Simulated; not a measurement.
# Stack of 1T-SiSSe under NbSi2P4, unshifted in a perpendicular field

Wanted: the out-of-plane response of the stack of 1T-SiSSe under NbSi2P4, unshifted. A positive field points along +c.

Main program and level: unnamed code; plane-wave DFT, PBE-D3(BJ), built-in PAW.

## 1. The structure

The cell holds 10 atoms: 1 Se, 3 Si, 1 S, 4 P and 1 Nb. Cell: a = 3.442 Å, b = 3.442 Å, c = 58.194 Å, α = 90.0°, β = 90.0°, γ = 120.0°. Regions: layer 1: 1T-SiSSe, 3 atoms (1 Se, 1 Si and 1 S); layer 2: NbSi2P4, 7 atoms (4 P, 2 Si and 1 Nb). Vacuum lies along c.

## 2. Relaxation

The starting cell is a guess, so the in-plane lattice and the atoms are relaxed first, with the slab cut off from its images along the normal.

Contents of input.yaml:

```yaml
crystal:
  lattice:
    - [3.4425, 0.0, 0.0]
    - [-1.72125, 2.9812924525, 0.0]
    - [0.0, 0.0, 58.1944633551]
  atoms:
    - { symbol: Se, position: [0.6666666667, 0.3333333333, 0.3831979662] }
    - { symbol: Si, position: [0.0, 0.0, 0.4008837759] }
    - { symbol: S, position: [0.3333333333, 0.6666666667, 0.4162534028] }
    - { symbol: P, position: [0.0, 0.0, 0.4695230753] }
    - { symbol: Si, position: [0.3333333333, 0.6666666667, 0.4805969421] }
    - { symbol: P, position: [0.3333333333, 0.6666666667, 0.5168546869] }
    - { symbol: Nb, position: [0.0, 0.0, 0.5431625545], spin: 1.0 }
    - { symbol: P, position: [0.3333333333, 0.6666666667, 0.5694704222] }
    - { symbol: Si, position: [0.3333333333, 0.6666666667, 0.605728167] }
    - { symbol: P, position: [0.0, 0.0, 0.6168020338] }
  periodic: [true, true, false]
magnetization:
  spin_polarized: true
kpoints:
  mp_grid: { grid: [12, 12, 1] }
hamiltonian:
  xc: pbe
  dispersion: d3bj
scf:
  occupations: { method: fermi_dirac, width: 0.05 }
  convergence: { dr2_threshold: 1.0e-09 }
relax:
  f_tol: 0.004
  max_steps: 90
  cell: {}
output:
  write_potential: true
  write_density: true
  volumetric_format: npy
```

The run is started by

```bash
> dft run input.yaml --threads 8 --pin off --max-ram 12288MiB --backend cpu --events-out ev --progress --plain --runs-dir out
```

Numbers of over 12 decimals in the logs are rounded to 6 here.

The log of the run:

```text
Warning: relax.cell: scf.convergence.dr2_threshold = 1e-9 eV is looser than the 1.79630381475e-10 eV advised for a relaxation that steers and ends on the stress (1e-10 eV for each atom of the cell: 10, times the square of relax.cell.stress_2d_tol = 0.05 N/m over 23.6 Å (the atoms' height at the walk's start and 5 Å past either face), 2.119e-2 GPa, over a crystal's default 0.05). What an SCF threshold leaves in a stress goes as its square root, and in the free energy as the threshold itself, and one threshold admits the most on a small cell: [figures from the program's tests cut] Set scf.convergence.dr2_threshold to 1.79630381475e-10 eV or tighter. [rest of the remark cut]
Engine: dft, x86_64-unknown-linux-gnu
Pseudopotentials: kind: paw
Pseudopotential: Se, paw, valence charge 16, recommended cutoff 420 eV (normal), Se.paw
Pseudopotential: Si, paw, valence charge 4, recommended cutoff 420 eV (normal), Si.paw
Pseudopotential: S, paw, valence charge 6, recommended cutoff 420 eV (normal), S.paw
Pseudopotential: P, paw, valence charge 5, recommended cutoff 420 eV (normal), P.paw
Pseudopotential: Nb, paw, valence charge 13, recommended cutoff 420 eV (normal), Nb.paw
Functional definition: PBE
  parameter kappa = 0.804
  parameter beta = 0.066725
  exchange = pbe_x(kappa = kappa, mu = beta*pi^2/3)
  correlation = pbe_c(beta = beta)
Crystal: 10 atoms, lattice volume = 597.256 Å³
Basis set: ecut = 420 eV, 11631 PW (Γ), exchange–correlation on 48×48×800 points (8 copies of the dense FFT grid, shifted against one another)
Bands: 44, of which v1, the nominal top of the filled ones, is band 34 counted from 1 (33 counted from 0)
Symmetry: 6 space group operations
Space group: P3m1 (ITA 156), of the structure as read, at distance tolerance 8.4e-5 Å
Magnetic group: BNS 156.49 (UNI 1279), of the structure as read, at distance tolerance 8.4e-5 Å
k-points: 19 of 144 (time reversal used)
Non-local potential: Se, projectors of the file, l = 0: 2, l = 1: 2, l = 2: 3, l = 3: 1
Non-local potential: Si, projectors of the file, l = 0: 2, l = 1: 2, l = 2: 2
Non-local potential: S, projectors of the file, l = 0: 2, l = 1: 2, l = 2: 2
Non-local potential: P, projectors of the file, l = 0: 2, l = 1: 2, l = 2: 2
Non-local potential: Nb, projectors of the file, l = 0: 3, l = 1: 2, l = 2: 2, l = 3: 1
PAW form: soft (Blöchl's): semilocal exchange-correlation on the pseudo side does not see the compensation charge
PAW one-centre angular grid: Se, 590 points (default); XC on 64 Gauss nodes
PAW one-centre angular grid: Si, 110 points (default); XC on 64 Gauss nodes
PAW one-centre angular grid: S, 110 points (default); XC on 64 Gauss nodes
PAW one-centre angular grid: P, 110 points (default); XC on 64 Gauss nodes
PAW one-centre angular grid: Nb, 590 points (default); XC on 64 Gauss nodes
Starting moments: Σ|m| = 1 μB on 1 of 10 sites
Initial wavefunctions: pseudopotential atomic-orbital guess
Functional: x = pbe(κ = 0.804, μ = 0.219515), c = pbe(β = 0.066725)
SCF iter   1: F=—  HF=-15858.722757 eV  |F-HF|=—  |Δ(HF+E_count)|=         —  Δρ=1.70e-2 (↑1.70e-2 ↓1.54e-2)  dr2=1.51e1  dr2_m=4.65e-2  M=0.459 μB ∫|m|=0.622 μB  β_m=0.30  ethr=3.10e-3  ⟨swp⟩=15.8  Hψ=13630  notcnv=0  defer=8
Mixer restart at iter 1: flushing history
preconditioner: auto → LDOS  [metal: Δε(μ)=0.009 eV  Ē_g=9.344 eV  σ=0.050 eV  W_gap=0.05  n_scr=34 (ndim 8)  ℏωp=10.6 eV  f_vac=0.693  D(μ)=3.25/eV (n_scr^D=18)]
spin=Collinear: LDOS preconditioning applied to the charge; magnetization (m = ρ↑ − ρ↓) channel mixes plain (no charge-response kernel on spin).
SCF iter   2: F=—  HF=-15857.193026 eV  |F-HF|=—  |Δ(HF+E_count)|=    1.53e0  Δρ=1.09e-2 (↑1.09e-2 ↓9.92e-3)  dr2=5.30e0  dr2_m=2.17e-2  M=0.482 μB ∫|m|=0.615 μB  β_m=0.50  ethr=3.10e-3  ⟨swp⟩=4.0  Hψ=3511  notcnv=0  defer=115
SCF iter   3: F=—  HF=-15856.601498 eV  |F-HF|=—  |Δ(HF+E_count)|=   5.92e-1  Δρ=2.58e-3 (↑2.50e-3 ↓2.58e-3)  dr2=3.76e-1  dr2_m=4.73e-3  M=0.399 μB ∫|m|=0.502 μB  β_m=0.61  ethr=3.10e-3  ⟨swp⟩=3.4  Hψ=3653  notcnv=0  defer=115
SCF iter   4: F=—  HF=-15856.603912 eV  |F-HF|=—  |Δ(HF+E_count)|=   2.41e-3  Δρ=8.44e-4 (↑8.44e-4 ↓7.98e-4)  dr2=6.21e-2  dr2_m=2.41e-3  M=0.323 μB ∫|m|=0.395 μB  β_m=0.62  ethr=5.61e-4  ⟨swp⟩=3.4  Hψ=3271  notcnv=0  defer=116
SCF iter   5: F=—  HF=-15856.618853 eV  |F-HF|=—  |Δ(HF+E_count)|=         —  Δρ=1.09e-3 (↑9.79e-4 ↓1.09e-3)  dr2=1.27e-2  dr2_m=5.43e-3  M=0.180 μB ∫|m|=0.221 μB  β_m=0.62  ethr=9.28e-5  ⟨swp⟩=3.3  Hψ=3395  notcnv=0  defer=116
SCF iter   6: F=—  HF=-15856.619893 eV  |F-HF|=—  |Δ(HF+E_count)|=   1.04e-3  Δρ=7.10e-4 (↑5.67e-4 ↓7.10e-4)  dr2=5.29e-3  dr2_m=2.06e-3  M=0.132 μB ∫|m|=0.158 μB  β_m=0.77  ethr=1.90e-5  ⟨swp⟩=3.4  Hψ=3404  notcnv=0  defer=113
SCF iter   7: F=—  HF=-15856.624756 eV  |F-HF|=—  |Δ(HF+E_count)|=   4.86e-3  Δρ=5.36e-4 (↑4.97e-4 ↓5.36e-4)  dr2=3.08e-2  dr2_m=8.59e-4  M=0.093 μB ∫|m|=0.110 μB  β_m=0.54  ethr=7.89e-6  ⟨swp⟩=4.1  Hψ=3928  notcnv=0  defer=114  recentre
SCF iter   8: F=—  HF=-15856.620960 eV  |F-HF|=—  |Δ(HF+E_count)|=   3.80e-3  Δρ=3.36e-4 (↑3.00e-4 ↓3.36e-4)  dr2=1.26e-3  dr2_m=5.06e-4  M=0.073 μB ∫|m|=0.085 μB  β_m=0.49  ethr=7.89e-6  ⟨swp⟩=3.8  Hψ=3667  notcnv=0  defer=115
SCF iter   9: F=—  HF=-15856.621311 eV  |F-HF|=—  |Δ(HF+E_count)|=   3.51e-4  Δρ=1.23e-4 (↑1.23e-4 ↓1.17e-4)  dr2=8.63e-5  dr2_m=7.32e-5  M=0.035 μB ∫|m|=0.039 μB  β_m=0.71  ethr=1.88e-6  ⟨swp⟩=2.8  Hψ=3243  notcnv=0  defer=115
SCF iter  10: F=—  HF=-15856.621467 eV  |F-HF|=—  |Δ(HF+E_count)|=   1.56e-4  Δρ=4.30e-5 (↑3.98e-5 ↓4.30e-5)  dr2=6.84e-5  dr2_m=6.43e-6  M=0.010 μB ∫|m|=0.011 μB  β_m=0.59  ethr=1.29e-7  ⟨swp⟩=3.6  Hψ=3920  notcnv=0  defer=115
SCF iter  11: F=—  HF=-15856.621464 eV  |F-HF|=—  |Δ(HF+E_count)|=   3.33e-6  Δρ=1.57e-5 (↑1.57e-5 ↓1.32e-5)  dr2=3.26e-6  dr2_m=6.92e-7  M=0.004 μB ∫|m|=0.004 μB  β_m=0.58  ethr=1.02e-7  ⟨swp⟩=2.8  Hψ=2813  notcnv=0  defer=115
SCF iter  12: F=—  HF=-15856.621466 eV  |F-HF|=—  |Δ(HF+E_count)|=   2.05e-6  Δρ=7.60e-6 (↑7.60e-6 ↓6.27e-6)  dr2=5.23e-7  dr2_m=1.97e-7  M=0.002 μB ∫|m|=0.002 μB  β_m=0.67  ethr=4.87e-9  ⟨swp⟩=3.4  Hψ=3853  notcnv=0  defer=115
SCF iter  13: F=—  HF=-15856.621467 eV  |F-HF|=—  |Δ(HF+E_count)|=   8.66e-7  Δρ=3.01e-6 (↑3.01e-6 ↓2.80e-6)  dr2=1.15e-7  dr2_m=3.50e-8  M=0.001 μB ∫|m|=0.001 μB  β_m=0.69  ethr=7.81e-10  ⟨swp⟩=2.8  Hψ=3418  notcnv=0  defer=115
[...]
relax step  10: F+E_penalty+E_count = -15860.63661515 eV  Δ(F+E_penalty+E_count) = -3.356e-6 eV  max|allowed force component| = 3.389e-4 eV/Å  Δτ_max = 0.0004 Å  P = +0.002 N/m  Ω = 597.952 Å³  energy of the carried Pulay correction = -3.060e-5 eV  fix = [c, alpha, beta]  reactions: c +0.000 N/m  (7 SCF iters, accepted)
Initial wavefunctions: pseudopotential atomic-orbital guess (no wavefunctions were taken with the density)
iter 1 solved again at ethr=2.69e-7 eV; its pass at ethr=3.10e-3 eV (dr2=1.80e-4 eV) is discarded
SCF iter   1: F=—  HF=-15860.635865 eV  |F-HF|=—  |Δ(HF+E_count)|=         —  Δρ=1.47e-5 (↑1.47e-5 ↓1.47e-5)  dr2=1.13e-7  dr2_m=8.28e-13  M=-0.000 μB ∫|m|=0.000 μB  β_m=0.65  ethr=2.69e-7  ⟨swp⟩=5.8  Hψ=21072  notcnv=0
eigensolver tolerance schedule: the retry pair's looser diagonalisation over-reported the residual by 1594.55 of it (diagonalisation noise at 0.16 of the residual, at the tolerance the schedule requests for it); recorded, not acted on — ethr = c·dr2/N_el stays at c = 1.0e-1
spin=Collinear: LDOS preconditioning applied to the charge; magnetization (m = ρ↑ − ρ↓) channel mixes plain (no charge-response kernel on spin).
SCF iter   2: F=—  HF=-15860.636407 eV  |F-HF|=—  |Δ(HF+E_count)|=   5.42e-4  Δρ=5.18e-6 (↑5.18e-6 ↓5.18e-6)  dr2=2.56e-8  dr2_m=1.58e-13  M=-0.000 μB ∫|m|=0.000 μB  β_m=0.60  ethr=1.69e-10  ⟨swp⟩=5.3  Hψ=5762  notcnv=0
SCF iter   3: F=—  HF=-15860.636591 eV  |F-HF|=—  |Δ(HF+E_count)|=   1.84e-4  Δρ=1.73e-6 (↑1.73e-6 ↓1.73e-6)  dr2=1.08e-8  dr2_m=6.30e-14  M=-0.000 μB ∫|m|=0.000 μB  β_m=0.58  ethr=3.82e-11  ⟨swp⟩=3.9  Hψ=3435  notcnv=0
SCF iter   4: F=—  HF=-15860.636640 eV  |F-HF|=—  |Δ(HF+E_count)|=   4.93e-5  Δρ=1.38e-7 (↑1.38e-7 ↓1.37e-7)  dr2=7.21e-10  dr2_m=3.20e-14  M=-0.000 μB ∫|m|=0.000 μB  β_m=0.55  ethr=1.62e-11  ⟨swp⟩=3.3  Hψ=2710  notcnv=0
SCF iter   5: F=-15860.636642 eV  HF=-15860.636642 eV  |F-HF|=1.71e-7  |Δ(HF+E_count)|=   1.19e-6  Δρ=5.08e-8 (↑5.08e-8 ↓4.99e-8)  dr2=2.44e-10  dr2_m=1.39e-14  M=-0.000 μB ∫|m|=0.000 μB  ethr=1.08e-12  ⟨swp⟩=14.9  Hψ=14626  notcnv=0
the starting moments were not kept: the SCF closed with an absolute magnetisation of 9.0e-7 μB, where they sum to 1 μB in size (1 site). That is at most 0.1 of that sum. Measured as dr2_m measures the in/out step, that magnetisation stands 1.0e-13 eV from none, at or under the dr2_threshold of 1.0e-9 eV: it is no larger than a step whose dr2_m would equal this threshold.
SCF 11 converged in 5 iterations: F = -15860.636642 eV  dr2 = 2.44e-10
relax step  11: F+E_penalty+E_count = -15860.63664173 eV  Δ(F+E_penalty+E_count) = -2.658e-5 eV  max|allowed force component| = 3.433e-4 eV/Å  Δτ_max = 0.0000 Å  P = -0.002 N/m  Ω = 597.952 Å³  fix = [c, alpha, beta]  reactions: c -0.000 N/m  stress off target by 2.15e-3 N/m on what of the cell is left free  SCF on the basis re-selected at this cell (its energy is not comparable with the rows above)  (5 SCF iters)
basis re-selected at this cell: Δ(F+E_penalty+E_count) = -2.658e-5 eV, ΔP = -0.004 N/m vs the last step (what re-selecting the basis moved, of the pressure what is left beyond the Pulay correction that the steps carried, after the strain that the cell walked since its last selection, with what the two solves' SCF thresholds leave and, on support functions, any second-order correction that the steps lacked; it is no m [...]
WARN: The output density's exchange-correlation potential varies sharply where the density is thin. Do not read a vacuum level from v_tot or v_xc, or from such a field of the output density. On a cell that repeats whose density bears no net charge and no dipole along the vacuum's axis use v_es (v_loc + v_h of the components); under efield.dipole_correction with no amplitude use v_es + v_field, which holds any externa [...]
SCF converged after 5 iterations
Magnetization: -0.0000 μB (33.5000 up, 33.5000 down)
Absolute magnetization: 0.0000 μB (∫|ρ↑−ρ↓|, with the PAW one-centre terms)
Spin contamination: 0.0000 ħ² per cell (⟨S²⟩ above its minimum at these occupations)
Per-site moments (μB) at R_I (Å): [(-3.4780077668779865e-9, 1.012013), (2.7739288436684025e-9, 0.977169), (3.969851225226308e-10, 0.977169), (-7.682453071640675e-9, 0.923191), (-1.0196862420511738e-8, 0.920919), (-4.5456524755361705e-9, 0.920919), (-3.9860877296943745e-7, 1.029328), (-1.1998377458595434e-8, 0.920624), (-8.271896345647047e-9, 0.920624), (-8.78989308671874e-9, 0.923927)]
Free energy (F): -15860.636642 eV
Harris-Foulkes:  -15860.636642 eV  (|F-HF|=1.71e-7)
Internal energy: -15860.609645 eV  (E = F + TS)
E sigma→0 (E₀):  -15860.623144 eV
Entropy (-TS):   -0.026996 eV (-2.700 meV/atom)
Fermi energy:    -5.303121 eV
--- Per-component energies (eV) ---
  E_band       = -1389.580939
  E_kinetic    = 1032.077268
  E_local      = -337629.426175  (includes V_loc(G=0)·N_el)
  E_nonlocal   = -237.097291
  E_hartree    = 168081.200247
  E_xc         = -792.302899
  E_vxc        = -787.159185  (∫ρ·V_xc dr)
  E_paw        = -9400.244467  (= ΣΔE_a)
  E_vpaw       = 69.625213  (= ΣTr[D̂ρ^β])
  E_aug_tail   = -0.000572  (compensation charges beyond the density's cutoff)
  E_ewald      = 163088.783558
  E_disp       = -3.599314  (pairwise vdW)
  E_smearing   = -0.026996  (= −TS)
  E_closure    = -0.000000  (closes the sum)
  Σ components = -15860.636642   (vs F -15860.636642, Δ=0.00e0)
--- Forces (eV/Å), atoms counted from 1 ---
  atom   1  Se     0.00000000    -0.00000000    -0.00008607
  atom   2  Si    -0.00000000    -0.00000000     0.00008830
  atom   3  S      0.00000000     0.00000000     0.00007890
  atom   4  P      0.00000000    -0.00000000    -0.00013925
  atom   5  Si     0.00000000     0.00000000     0.00013475
  atom   6  P      0.00000000    -0.00000000    -0.00017554
  atom   7  Nb     0.00000000    -0.00000000    -0.00015661
  atom   8  P      0.00000000    -0.00000000     0.00034346
  atom   9  Si     0.00000000     0.00000000    -0.00019864
  atom  10  P      0.00000000    -0.00000000     0.00011263
  max |Σ_I F_I| component: 1.92e-6 eV/Å
--- 2D stress c σ (N/m, compression-positive) ---
       -0.002154      -0.000000      -0.000000
        0.000000      -0.002154      -0.000000
       -0.000000      -0.000000      -0.000000
  P = ½ c Tr σ = -0.0022 N/m
--- Band table (eV; the first three rows and the last of 38) ---
  k-point 0 ↑: bands = [... 30 lower, -6.0293, -5.6119, -5.6119, -5.0476, -3.4400, -2.3019, -2.3019, -2.2534, ... 6 higher]
  k-point 1 ↑: bands = [... 30 lower, -6.0339, -5.7577, -5.7062, -5.0333, -3.0440, -2.4827, -2.4081, -2.0860, ... 6 higher]
  k-point 2 ↑: bands = [... 30 lower, -6.1057, -6.0591, -5.9996, -5.1787, -3.1405, -2.9079, -2.7931, -2.0782, ... 6 higher]
  k-point 18 ↓: bands = [... 30 lower, -7.0647, -6.7171, -5.9804, -4.5610, -3.4929, -3.4454, -3.2901, -3.1480, ... 6 higher]
  the weakly bound empty levels are not read free of the cell's end (no_gap_told)
--- Relaxed structure (10 steps of the walk, 9 accepted, 1 SCFs on fresh bases) ---
  F+E_penalty+E_count = -15860.63664173 eV   max|allowed force component| = 3.433e-4 eV/Å   (the final SCF, on the basis selected at the relaxed cell)
  cell:  # Å, volume = 597.9524 Å³
    - [3.444508, 0, 0]
    - [-1.722254, 2.983031, 0]
    - [0, 0, 58.1944633551]
  atoms:
    - { symbol: Se, position: [0.666667, 0.333333, 0.366382] }
    - { symbol: Si, position: [-2.582057756256904e-17, -2.960594732290669e-17, 0.391070] }
    - { symbol: S, position: [0.333333, 0.666667, 0.413188] }
    - { symbol: P, position: [-1.5056588366636298e-17, -2.9605947322906685e-17, 0.465444] }
    - { symbol: Si, position: [0.333333, 0.666667, 0.483085] }
    - { symbol: P, position: [0.333333, 0.666667, 0.521449] }
    - { symbol: Nb, position: [4.560353932838845e-19, -2.9605947322906685e-17, 0.547349] }
    - { symbol: P, position: [0.333333, 0.666667, 0.573365] }
    - { symbol: Si, position: [0.333333, 0.666667, 0.611716] }
    - { symbol: P, position: [1.628793307942666e-17, -2.9605947322906685e-17, 0.629424] }
```

Wall time 2.4 min (8 threads of INTEL XEON PLATINUM 8581C at 2.30GHz (Emerald Rapids), shared host); peak memory 2.1 GiB; 18 min of CPU time.

Relaxation path:

```csv
step,energy less that of the first step (eV),largest force component (eV/Å),volume (Å³)
1,0.0000,5.6978,597.26
2,-2.9781,2.5525,605.50
3,-3.7475,0.5560,601.95
4,-3.9214,0.2462,603.88
5,-3.9937,0.1612,602.04
6,-4.0133,0.2026,599.07
7,-4.0150,0.0245,598.53
8,-4.0151,0.0076,597.79
9,-4.0151,0.0137,597.96
10,-4.0151,0.0003,597.95
11*,-4.0152,0.0003,597.95
```

Relaxation steps marked * repeat the geometry before them on a plane-wave basis chosen anew for their cell, so energy and pressure can jump there. Relaxation step 9 was tried and not accepted.

Forces are held to the 6 operations that the run works with; a distortion that breaks them can't arise in this run.

```csv
cell as run,before,after,change
a (Å),3.442,3.445,+0.1 %
b (Å),3.442,3.445,+0.1 %
```

The atoms that moved most (Å, along periodic axes as changes of fractional coordinates times the final cell, across vacuum about the mean position):

```csv
atom,dx,dy,dz,length
Se1,0.000,0.000,-0.979,0.979
P10,0.000,0.000,0.735,0.735
Si2,0.000,0.000,-0.571,0.571
Si9,0.000,0.000,0.348,0.348
P6,0.000,0.000,0.267,0.267
Nb7,0.000,0.000,0.244,0.244
P4,0.000,0.000,-0.237,0.237
P8,0.000,0.000,0.227,0.227
```

Numbers from this step:

* energy at zero smearing: -15860.6231 eV

The lattice constant a goes from 3.442 to 3.445 Å.

[end of part 1 of 3]

[Logs are printed without paths, hosts, clocks, repeated set-up lines and the standing remarks that a program may print on its own settings, such as how far it seeks lower states.]

[Hosts, paths, dates, database ids (printed as entryN), source tags and the programs' standing remarks are cut or masked in the printed files.]

[Maps of the electrostatic potential energy from the program leave out the sawtooth potential of an applied field or a dipole correction, so their vacuum need not be flat; planar profiles and work functions include it.]
